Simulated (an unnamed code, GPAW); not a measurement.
# A 6-layer slab of Sr(110): converging a work function

Wanted: a convergence study on the slab a 6-layer slab of Sr(110).

Main program and level: GPAW 26.7.0 and the unnamed code; unnamed-code plane waves; slab in vacuum with a dipole correction, relaxation, in the first sound run; inputs show where later runs differ.

## 1. Starting point

The cell holds 6 atoms: 6 Sr. Its edges and angles: a = 6.080 Å, b = 4.299 Å, c = 24.748 Å, α = 90.0°, β = 90.0°, γ = 90.0°. Vacuum lies along c.

## 2. Relaxing the atoms

The atoms are relaxed first, since the surface dipole, and with it the work function, follows the positions of the outer layers. The lowest 3 atoms are held at bulk positions and keep their forces.

File input.yaml:

```yaml
crystal:
  lattice:
    - [6.08, 0.0, 0.0]
    - [0.0, 4.2992092296, 0.0]
    - [0.0, 0.0, 24.748023074]
  atoms:
    - { symbol: Sr, position: [0.5, 0.5, 0.2828508758] }
    - { symbol: Sr, position: [0.0, 0.0, 0.3697105255] }
    - { symbol: Sr, position: [0.5, 0.5, 0.4565701752] }
    - { symbol: Sr, position: [0.0, 0.0, 0.5434298248] }
    - { symbol: Sr, position: [0.5, 0.5, 0.6302894745] }
    - { symbol: Sr, position: [0.0, 0.0, 0.7171491242] }
kpoints:
  mp_grid: { grid: [5, 7, 1] }
hamiltonian:
  xc: pbe
scf:
  occupations: { method: fermi_dirac, width: 0.1 }
efield:
  axis: 3
  dipole_correction: true
  ramp_width: 0.05
relax:
  f_tol: 0.02
  max_steps: 60
  constraints: [{ sites: [0, 1, 2] }]
output:
  write_potential: true
  write_density: true
  volumetric_format: npy
```

Run with:

```
dft run input.yaml --threads 4 --pin off --max-ram 8192MiB --backend cpu --events-out ev --progress --plain --runs-dir out
```

Numbers of over 12 decimals in the logs are rounded to 6 here.

Output:

```text
Engine: dft, x86_64-unknown-linux-gnu
Pseudopotentials: kind: paw
Pseudopotential: Sr, paw, valence charge 10, recommended cutoff 420 eV (normal), Sr.paw
Functional definition: PBE
  parameter kappa = 0.804
  parameter beta = 0.066725
  exchange = pbe_x(kappa = kappa, mu = beta*pi^2/3)
  correlation = pbe_c(beta = beta)
Crystal: 6 atoms, lattice volume = 646.893 Å³
Basis set: ecut = 420 eV, 12685 PW (Γ), exchange–correlation on 90×60×360 points (8 copies of the dense FFT grid, shifted against one another)
Bands: 36, of which v1, the nominal top of the filled ones, is band 30 counted from 1 (29 counted from 0)
Symmetry: 4 space group operations
k-points: 12 of 35
Non-local potential: Sr, projectors of the file, l = 0: 3, l = 1: 2, l = 2: 2
PAW form: soft (Blöchl's): semilocal exchange-correlation on the pseudo side does not see the compensation charge
PAW one-centre angular grid: Sr, 110 points (default); XC on 64 Gauss nodes
Initial density: superposition of atomic densities (neutral atoms: chi_scale 0, normalization atom), corrected by the library's trained network
Initial wavefunctions: pseudopotential atomic-orbital guess
Functional: x = pbe(κ = 0.804, μ = 0.219515), c = pbe(β = 0.066725)
SCF iter   1: F=—  HF=-21264.236886 eV  |F-HF|=—  |Δ(HF+E_count)|=         —  Δρ=2.49e-3  dr2=1.88e0  ethr=1.77e-3  p=0.000 e·Å  D=2.05e-15 V/Å  ΔV_dip=-0.00 eV  dr2_dipole=3.66e-9  V_vac-E_F(+/−)=2.26/2.26 eV  ⟨swp⟩=16.3  Hψ=6260  notcnv=0
efield: sawtooth ramp at fractional position 0.9750 (placed from the atoms, in the widest stretch of the axis that holds none; the zero of the levels goes with the place), width 0.0500; the density the first Hamiltonian is built on has a dipole p = 0.000 e·Å; the dipole correction subtracts the counter field D = 2.05e-15 V/Å, which shifts the + side's vacuum level by -0.00 eV against the − side's; the planar-averaged density in the ramp window peaks in size at 2.2e-5 e/Å³
automatic band count: the SCF goes on with 42 bands, as 36 were too few: the levels above may hold too much charge
preconditioner: auto → LDOS  [metal: Δε(μ)=0.011 eV  Ē_g=2.071 eV  σ=0.100 eV  W_gap=0.03  n_scr=66 (ndim 8)  ℏωp=5.1 eV  f_vac=0.392  D(μ)=8.15/eV (n_scr^D=34)  β→1.0]
SCF iter   2: F=—  HF=-21264.146565 eV  |F-HF|=—  |Δ(HF+E_count)|=   9.03e-2  Δρ=8.89e-4  dr2=3.19e-2  ethr=1.77e-3  p=-0.000 e·Å  D=-3.00e-5 V/Å  ΔV_dip=0.00 eV  dr2_dipole=9.11e-7  V_vac-E_F(+/−)=2.52/2.52 eV  ⟨swp⟩=2.5  Hψ=655  notcnv=0
SCF iter   3: F=—  HF=-21264.147863 eV  |F-HF|=—  |Δ(HF+E_count)|=   1.30e-3  Δρ=3.39e-4  dr2=6.08e-3  ethr=5.32e-5  p=0.000 e·Å  D=4.49e-6 V/Å  ΔV_dip=-0.00 eV  dr2_dipole=1.46e-7  V_vac-E_F(+/−)=2.55/2.55 eV  ⟨swp⟩=2.2  Hψ=804  notcnv=0
SCF iter   4: F=—  HF=-21264.147735 eV  |F-HF|=—  |Δ(HF+E_count)|=   1.28e-4  Δρ=1.17e-4  dr2=3.99e-4  ethr=1.01e-5  p=-0.000 e·Å  D=-3.97e-7 V/Å  ΔV_dip=0.00 eV  dr2_dipole=1.91e-9  V_vac-E_F(+/−)=2.58/2.58 eV  ⟨swp⟩=2.2  Hψ=719  notcnv=0
SCF iter   5: F=—  HF=-21264.147799 eV  |F-HF|=—  |Δ(HF+E_count)|=   6.33e-5  Δρ=4.22e-5  dr2=3.05e-5  ethr=6.65e-7  p=-0.000 e·Å  D=-1.55e-6 V/Å  ΔV_dip=0.00 eV  dr2_dipole=1.55e-8  V_vac-E_F(+/−)=2.59/2.59 eV  ⟨swp⟩=2.0  Hψ=745  notcnv=0
SCF iter   6: F=-21264.147814 eV  HF=-21264.147815 eV  |F-HF|=8.22e-7  |Δ(HF+E_count)|=   1.64e-5  Δρ=1.89e-5  dr2=4.32e-6  ethr=1.67e-8  p=-0.000 e·Å  D=-1.64e-6 V/Å  ΔV_dip=0.00 eV  dr2_dipole=1.95e-9  V_vac-E_F(+/−)=2.60/2.60 eV  ⟨swp⟩=14.2  Hψ=5537  notcnv=0
WARN: efield: at this solve's end the planar-averaged density reaches 2.00e-5 e/Å³ inside the ramp window [0.9346, 0.0654] (bound 1e-5 e/Å³); the window's nearer edge stands 5.38 Å from this solve's nearest atom along the axis. Its work functions, free energy, forces, stress, dipole, levels and responses can be off, and this figure does not tell by how much. A short vacuum, a low `basis.ecutwfc` or `basis.ecutrho_ratio` and negative occupations (`scf.occupations.method`) can put density there. See the manual's quickstart, § The vacuum guard
SCF 1 converged in 6 iterations: F = -21264.147814 eV  dr2 = 4.32e-6
  greatest PAW one-centre occupation: 0.988 electrons in one spin orbital (limit 2), on the Sr atom at site 5 (counted from 0), in its partial waves of l = 0
relax step   1: F+E_penalty+E_count = -21264.14781420 eV  Δ(F+E_penalty+E_count) = +0.000e0 eV  max|allowed force component| = 6.751e-2 eV/Å  Δτ_max = 0.0000 Å  (6 SCF iters, dr2 threshold 1.00e-5 eV, accepted)
Bands: 42, of which v1, the nominal top of the filled ones, is band 30 counted from 1 (29 counted from 0)
Initial density: handed on by an earlier stage of this run
Initial wavefunctions: those handed on with the density
iter 1 solved again at ethr=7.66e-6 eV; its pass at ethr=3.10e-3 eV (dr2=4.60e-3 eV) is discarded
SCF iter   1: F=—  HF=-21264.150948 eV  |F-HF|=—  |Δ(HF+E_count)|=         —  Δρ=2.66e-4  dr2=5.72e-3  ethr=7.66e-6  p=-0.000 e·Å  D=-1.64e-6 V/Å  ΔV_dip=0.00 eV  dr2_dipole=1.05e-5  V_vac-E_F(+/−)=2.60/2.60 eV  ⟨swp⟩=3.0  Hψ=1638  notcnv=0
efield: sawtooth ramp at fractional position 0.9750 (handed on by an earlier solve), width 0.0500; the density the first Hamiltonian is built on has a dipole p = -0.000 e·Å; the dipole correction subtracts the counter field D = -1.64e-6 V/Å, which shifts the + side's vacuum level by +0.00 eV against the − side's; the planar-averaged density in the ramp window peaks in size at 2.0e-5 e/Å³
preconditioner: auto → LDOS  [metal: Δε(μ)=0.019 eV  Ē_g=2.125 eV  σ=0.100 eV  W_gap=0.05  n_scr=66 (ndim 8)  ℏωp=5.1 eV  f_vac=0.392  D(μ)=8.12/eV (n_scr^D=34)  β→1.0]
SCF iter   2: F=—  HF=-21264.150549 eV  |F-HF|=—  |Δ(HF+E_count)|=   3.98e-4  Δρ=7.36e-5  dr2=1.82e-4  ethr=7.66e-6  p=0.002 e·Å  D=4.59e-4 V/Å  ΔV_dip=-0.01 eV  dr2_dipole=9.38e-5  V_vac-E_F(+/−)=2.59/2.60 eV  ⟨swp⟩=1.4  Hψ=520  notcnv=0
SCF iter   3: F=—  HF=-21264.150559 eV  |F-HF|=—  |Δ(HF+E_count)|=   9.54e-6  Δρ=3.23e-5  dr2=2.58e-5  ethr=3.03e-7  p=0.001 e·Å  D=1.41e-4 V/Å  ΔV_dip=-0.00 eV  dr2_dipole=1.87e-6  V_vac-E_F(+/−)=2.59/2.60 eV  ⟨swp⟩=2.0  Hψ=796  notcnv=0
SCF iter   4: F=—  HF=-21264.150402 eV  |F-HF|=—  |Δ(HF+E_count)|=   1.57e-4  Δρ=1.91e-5  dr2=4.35e-6  ethr=4.29e-8  p=0.000 e·Å  D=4.79e-5 V/Å  ΔV_dip=-0.00 eV  dr2_dipole=4.29e-8  V_vac-E_F(+/−)=2.60/2.60 eV  ⟨swp⟩=2.1  Hψ=838  notcnv=0
SCF iter   5: F=—  HF=-21264.150402 eV  |F-HF|=—  |Δ(HF+E_count)|=   4.15e-7  Δρ=4.44e-6  dr2=3.96e-7  ethr=7.25e-9  p=0.000 e·Å  D=6.96e-6 V/Å  ΔV_dip=-0.00 eV  dr2_dipole=2.64e-8  V_vac-E_F(+/−)=2.60/2.60 eV  ⟨swp⟩=2.1  Hψ=840  notcnv=0
SCF iter   6: F=-21264.150402 eV  HF=-21264.150402 eV  |F-HF|=1.58e-8  |Δ(HF+E_count)|=   8.42e-8  Δρ=1.60e-6  dr2=4.09e-8  ethr=1.67e-10  p=-0.000 e·Å  D=-1.74e-5 V/Å  ΔV_dip=0.00 eV  dr2_dipole=2.08e-13  V_vac-E_F(+/−)=2.60/2.60 eV  ⟨swp⟩=12.1  Hψ=4217  notcnv=0
WARN: efield: at this solve's end the planar-averaged density reaches 2.00e-5 e/Å³ inside the ramp window [0.9346, 0.0654] (bound 1e-5 e/Å³); the window's nearer edge stands 5.38 Å from this solve's nearest atom along the axis. Its work functions, free energy, forces, stress, dipole, levels and responses can be off, and this figure does not tell by how much. A short vacuum, a low `basis.ecutwfc` or `basis.ecutrho_ratio` and negative occupations (`scf.occupations.method`) can put density there. See the manual's quickstart, § The vacuum guard
SCF 2 converged in 6 iterations: F = -21264.150402 eV  dr2 = 4.09e-8
relax step   2: F+E_penalty+E_count = -21264.15040182 eV  Δ(F+E_penalty+E_count) = -2.588e-3 eV  max|allowed force component| = 4.702e-2 eV/Å  Δτ_max = 0.0382 Å  (6 SCF iters, accepted)
SCF iter   1: F=—  HF=-21264.153049 eV  |F-HF|=—  |Δ(HF+E_count)|=         —  Δρ=5.07e-4  dr2=1.89e-2  ethr=3.50e-4  p=-0.000 e·Å  D=-1.74e-5 V/Å  ΔV_dip=0.00 eV  dr2_dipole=2.53e-7  V_vac-E_F(+/−)=2.60/2.60 eV  ⟨swp⟩=6.4  Hψ=1286  notcnv=0
efield: sawtooth ramp at fractional position 0.9750 (handed on by an earlier solve), width 0.0500; the density the first Hamiltonian is built on has a dipole p = -0.000 e·Å; the dipole correction subtracts the counter field D = -1.74e-5 V/Å, which shifts the + side's vacuum level by +0.00 eV against the − side's; the planar-averaged density in the ramp window peaks in size at 2.0e-5 e/Å³
preconditioner: auto → LDOS  [metal: Δε(μ)=0.060 eV  Ē_g=2.137 eV  σ=0.100 eV  W_gap=0.15  n_scr=66 (ndim 8)  ℏωp=5.1 eV  f_vac=0.395  D(μ)=8.14/eV (n_scr^D=34)  β→1.0]
SCF iter   2: F=—  HF=-21264.152310 eV  |F-HF|=—  |Δ(HF+E_count)|=   7.40e-4  Δρ=1.35e-4  dr2=1.04e-3  ethr=3.16e-5  p=0.003 e·Å  D=9.02e-4 V/Å  ΔV_dip=-0.02 eV  dr2_dipole=8.66e-4  V_vac-E_F(+/−)=2.58/2.60 eV  ⟨swp⟩=1.7  Hψ=612  notcnv=0
SCF iter   3: F=—  HF=-21264.152422 eV  |F-HF|=—  |Δ(HF+E_count)|=   1.12e-4  Δρ=6.42e-5  dr2=1.00e-4  ethr=1.74e-6  p=0.001 e·Å  D=2.32e-4 V/Å  ΔV_dip=-0.01 eV  dr2_dipole=8.65e-6  V_vac-E_F(+/−)=2.59/2.60 eV  ⟨swp⟩=2.0  Hψ=783  notcnv=0
SCF iter   4: F=—  HF=-21264.152434 eV  |F-HF|=—  |Δ(HF+E_count)|=   1.22e-5  Δρ=4.29e-5  dr2=1.94e-5  ethr=1.67e-7  p=0.000 e·Å  D=2.44e-5 V/Å  ΔV_dip=-0.00 eV  dr2_dipole=1.53e-7  V_vac-E_F(+/−)=2.59/2.60 eV  ⟨swp⟩=2.0  Hψ=829  notcnv=0
SCF iter   5: F=—  HF=-21264.152263 eV  |F-HF|=—  |Δ(HF+E_count)|=   1.71e-4  Δρ=1.04e-5  dr2=1.97e-6  ethr=3.23e-8  p=-0.000 e·Å  D=-5.36e-5 V/Å  ΔV_dip=0.00 eV  dr2_dipole=5.06e-8  V_vac-E_F(+/−)=2.60/2.60 eV  ⟨swp⟩=2.1  Hψ=836  notcnv=0
SCF iter   6: F=—  HF=-21264.152263 eV  |F-HF|=—  |Δ(HF+E_count)|=   4.65e-7  Δρ=3.60e-6  dr2=2.62e-7  ethr=3.28e-9  p=-0.000 e·Å  D=-1.09e-4 V/Å  ΔV_dip=0.00 eV  dr2_dipole=3.51e-10  V_vac-E_F(+/−)=2.60/2.60 eV  ⟨swp⟩=2.1  Hψ=830  notcnv=0
SCF iter   7: F=-21264.152263 eV  HF=-21264.152263 eV  |F-HF|=3.00e-9  |Δ(HF+E_count)|=   2.87e-8  Δρ=7.22e-7  dr2=1.12e-8  ethr=1.67e-10  p=-0.000 e·Å  D=-1.34e-4 V/Å  ΔV_dip=0.00 eV  dr2_dipole=7.48e-10  V_vac-E_F(+/−)=2.60/2.60 eV  ⟨swp⟩=12.0  Hψ=4057  notcnv=0
WARN: efield: at this solve's end the planar-averaged density reaches 1.99e-5 e/Å³ inside the ramp window [0.9346, 0.0654] (bound 1e-5 e/Å³); the window's nearer edge stands 5.38 Å from this solve's nearest atom along the axis. Its work functions, free energy, forces, stress, dipole, levels and responses can be off, and this figure does not tell by how much. A short vacuum, a low `basis.ecutwfc` or `basis.ecutrho_ratio` and negative occupations (`scf.occupations.method`) can put density there. See the manual's quickstart, § The vacuum guard
SCF 3 converged in 7 iterations: F = -21264.152263 eV  dr2 = 1.12e-8
relax step   3: F+E_penalty+E_count = -21264.15226330 eV  Δ(F+E_penalty+E_count) = -1.861e-3 eV  max|allowed force component| = 5.623e-3 eV/Å  Δτ_max = 0.0776 Å  (7 SCF iters, accepted)
NSCF: frozen V_eff on 12 k-points
the band table was solved once a step of the walk had ended and its energy, with any forces and stress, was formed, with the checks that follow a solve (2847 applications of the Hamiltonian). They found nothing against the state; the energy, forces and stress were not computed again (output.eigenvalues in the input reference)
WARN: The output density's exchange-correlation potential varies sharply where the density is thin. Do not read a vacuum level from v_tot or v_xc, or from such a field of the output density. On a cell that repeats whose density bears no net charge and no dipole along the vacuum's axis use v_es (v_loc + v_h of the components); under efield.dipole_correction with no amplitude use v_es + v_field, which holds any externa [...]
SCF converged after 7 iterations
Free energy (F): -21264.152263 eV
Harris-Foulkes:  -21264.152263 eV  (|F-HF|=3.00e-9)
Internal energy: -21263.878644 eV  (E = F + TS)
E sigma→0 (E₀):  -21264.015454 eV
Entropy (-TS):   -0.273619 eV (-45.603 meV/atom)
Fermi energy:    1.407560 eV
Dipole field:    D = -0.000114 V/Å  (p = -0.000407 e·Å, saw-weighted, corrected)
Work function:   Φ+ = 2.5980 eV   Φ− = 2.5953 eV
Levels:          The Fermi level and band energies are counted from a zero that moves with the ramp; work functions are not
Vacuum region:   at the solve's end the planar-averaged density reaches 1.99e-5 e/Å³ inside the ramp window [0.9346, 0.0654] (bound 1e-5 e/Å³)
--- Per-component energies (eV) ---
  E_band       = -1047.268880
  E_kinetic    = 1444.520655
  E_local      = -16932.272155  (includes V_loc(G=0)·N_el)
  E_nonlocal   = 1217.722842
  E_hartree    = 7209.542173
  E_xc         = -1024.749127
  E_vxc        = -951.979440  (∫ρ·V_xc dr)
  E_paw        = -16168.341362  (= ΣΔE_a)
  E_vpaw       = -244.341653  (= ΣTr[D̂ρ^β])
  E_aug_tail   = -0.000007  (compensation charges beyond the density's cutoff)
  E_efield     = 0.000000  (sawtooth field / dipole correction)
  E_vefield    = -0.000192  (∫n·V_field dr)
  E_ewald      = 2989.698337
  E_smearing   = -0.273619  (= −TS)
  E_closure    = 0.000000  (closes the sum)
  Σ components = -21264.152263   (vs F -21264.152263, Δ=0.00e0)
--- Forces (eV/Å), atoms counted from 1 ---
  atom   1  Sr     0.00000000    -0.00000000     0.07019114
  atom   2  Sr    -0.00000000     0.00000000     0.01760927
  atom   3  Sr     0.00000000     0.00000000    -0.08782176
  atom   4  Sr     0.00000000    -0.00000000    -0.00562316
  atom   5  Sr     0.00000000     0.00000000     0.00082807
  atom   6  Sr    -0.00000000     0.00000000     0.00481693
  max |Σ_I F_I| component: 4.93e-7 eV/Å
--- Band table (eV; the first three rows and the last of 12) ---
  k-point 0: bands = [... 26 lower, -0.6194, 0.3513, 0.9847, 1.2197, 1.4410, 1.7120, 2.1210, 2.1788, ... 8 higher]
  k-point 1: bands = [... 26 lower, -0.4303, 0.5201, 1.1560, 1.3503, 1.5706, 1.7888, 2.0998, 2.1538, ... 8 higher]
  k-point 2: bands = [... 26 lower, 0.0698, 0.8920, 1.4249, 1.4610, 1.7739, 1.8803, 1.9421, 2.0124, ... 8 higher]
  k-point 11: bands = [... 26 lower, 0.6908, 1.1186, 1.2820, 1.4431, 1.5240, 1.6006, 1.7381, 1.7484, ... 8 higher]
--- Relaxed structure (3 steps of the walk, 3 accepted, 0 SCFs on fresh bases) ---
  F+E_penalty+E_count = -21264.15226330 eV   max|allowed force component| = 5.623e-3 eV/Å
  atoms:
    - { symbol: Sr, position: [0.5, 0.500000, 0.2828508758] }
    - { symbol: Sr, position: [0.0, 0.0, 0.3697105255] }
    - { symbol: Sr, position: [0.5, 0.500000, 0.4565701752] }
    - { symbol: Sr, position: [0, 0, 0.543636] }
    - { symbol: Sr, position: [0.5, 0.500000, 0.627957] }
    - { symbol: Sr, position: [0, 0, 0.712472] }
```

Run time: 25 s. Hardware: 4 threads of Intel Xeon Platinum 8488C (Sapphire Rapids), shared host; peak memory 1.1 GiB.

The steps of the relaxation:

| step | energy less that of the first step (eV) | largest force component (eV/Å) |
| --- | --- | --- |
| 1 | 0.0000 | 0.0675 |
| 2 | -0.0026 | 0.0470 |
| 3 | -0.0044 | 0.0056 |

The run keeps the 4 symmetry operations that it works with, so distortions that break them were not tested.

The atoms that moved most (Å):

| atom | dx | dy | dz | length |
| --- | --- | --- | --- | --- |
| Sr6 | 0.000 | 0.000 | -0.116 | 0.116 |
| Sr5 | 0.000 | 0.000 | -0.058 | 0.058 |
| Sr4 | 0.000 | 0.000 | 0.005 | 0.005 |

The relaxed structure:

```cif
data_structure
_symmetry_space_group_name_H-M 'P 1'
_symmetry_Int_Tables_number 1
_cell_length_a 6.0800
_cell_length_b 4.2992
_cell_length_c 24.7480
_cell_angle_alpha 90.000
_cell_angle_beta 90.000
_cell_angle_gamma 90.000
_cell_volume 646.89
loop_
_atom_site_label
_atom_site_type_symbol
_atom_site_fract_x
_atom_site_fract_y
_atom_site_fract_z
_atom_site_occupancy
Sr1 Sr 0.50000 0.50000 0.28285 1
Sr2 Sr 0.00000 0.00000 0.36971 1
Sr3 Sr 0.50000 0.50000 0.45657 1
Sr4 Sr 0.00000 0.00000 0.54364 1
Sr5 Sr 0.50000 0.50000 0.62796 1
Sr6 Sr 0.00000 0.00000 0.71247 1
```

This step gave:

```yaml
free_energy: -21264.1523 eV
smearing_term_ts: 0.2736 eV
symmetry_operations: 4
upper_work_function: 2.598 eV
lower_work_function: 2.595 eV
dipole_along_the_normal: -4.07e-4 e·Å
dipole_field: -1.14e-4 V/Å
vacuum_level_above: 4.006 eV
vacuum_level_below: 4.003 eV
```

The electrostatic potential energy of an electron (with the applied field's), less the Fermi level, planar mean by z:

| z (Å) | electrostatic potential energy of an electron (with the applied field's), less the Fermi level, planar mean (eV) |
| --- | --- |
| 0.0 | 2.60 |
| 0.5 | 2.60 |
| 1.0 | 2.60 |
| 1.5 | 2.59 |
| 2.0 | 2.59 |
| 2.5 | 2.59 |
| 3.0 | 2.58 |
| 3.5 | 2.56 |
| 4.0 | 2.50 |
| 4.5 | 2.38 |
| 5.0 | 2.10 |
| 5.5 | 1.51 |
| 6.0 | 0.187 |
| 6.5 | -3.79 |
| 7.0 | -8.15 |
| 7.5 | -4.19 |
| 8.0 | -1.03 |
| 8.5 | -2.41 |
| 9.0 | -7.32 |
| 9.5 | -5.57 |
| 10.0 | -1.19 |
| 10.5 | -1.44 |
| 11.0 | -6.19 |
| 11.5 | -7.04 |
| 12.0 | -2.01 |
| 12.5 | -0.915 |
| 13.0 | -4.43 |
| 13.5 | -7.85 |
| 14.0 | -3.47 |
| 14.5 | -1.06 |
| 15.0 | -3.47 |
| 15.5 | -7.79 |
| 16.0 | -4.40 |
| 16.5 | -1.17 |
| 17.0 | -2.92 |
| 17.5 | -7.80 |
| 18.0 | -5.46 |
| 18.5 | -0.431 |
| 19.0 | 1.26 |
| 19.5 | 1.99 |
| 20.0 | 2.33 |
| 20.5 | 2.48 |
| 21.0 | 2.55 |
| 21.5 | 2.58 |
| 22.0 | 2.59 |
| 22.5 | 2.60 |
| 23.0 | 2.60 |
| 23.5 | 2.60 |
| 24.0 | 2.60 |
| 24.5 | 2.60 |

The valence density, planar mean oscillates, so the rows of the table below give means over windows of 2.06 Å about each position, cut where the curve ends. Its maxima inside the range that stand out by 2 % of the span (Å: e/Å³): 7.0: 0.259, 9.2: 0.266, 11.3: 0.265, 13.5: 0.266, 15.5: 0.268, 17.6: 0.259. Its minima: 8.1: 0.0768, 10.2: 0.0762, 12.4: 0.0752, 14.4: 0.0838, 16.6: 0.0832.

Valence density, planar mean against z; means over each step:

z (Å), valence density, planar mean (e/Å³) and a bar:
```
     1.03      0.000 
     3.09      0.001 
     5.15      0.016 ###
     7.21      0.175 ############################
     9.27      0.183 ##############################
    11.33      0.182 #############################
    13.39      0.183 ##############################
    15.45      0.186 ##############################
    17.51      0.176 ############################
    19.57      0.013 ##
    21.63      0.000 
    23.69      0.000
```

The relaxation lowered the energy of the cell by 0.00445 eV.

(Part 1 of 3 ends here.)

[Logs are printed without paths, hosts, clocks, repeated set-up lines and the standing remarks that a program may print on its own settings, such as how far it seeks lower states.]

[Hosts, paths, dates, database ids (printed as entryN), source tags and the programs' standing remarks are cut or masked in the printed files.]
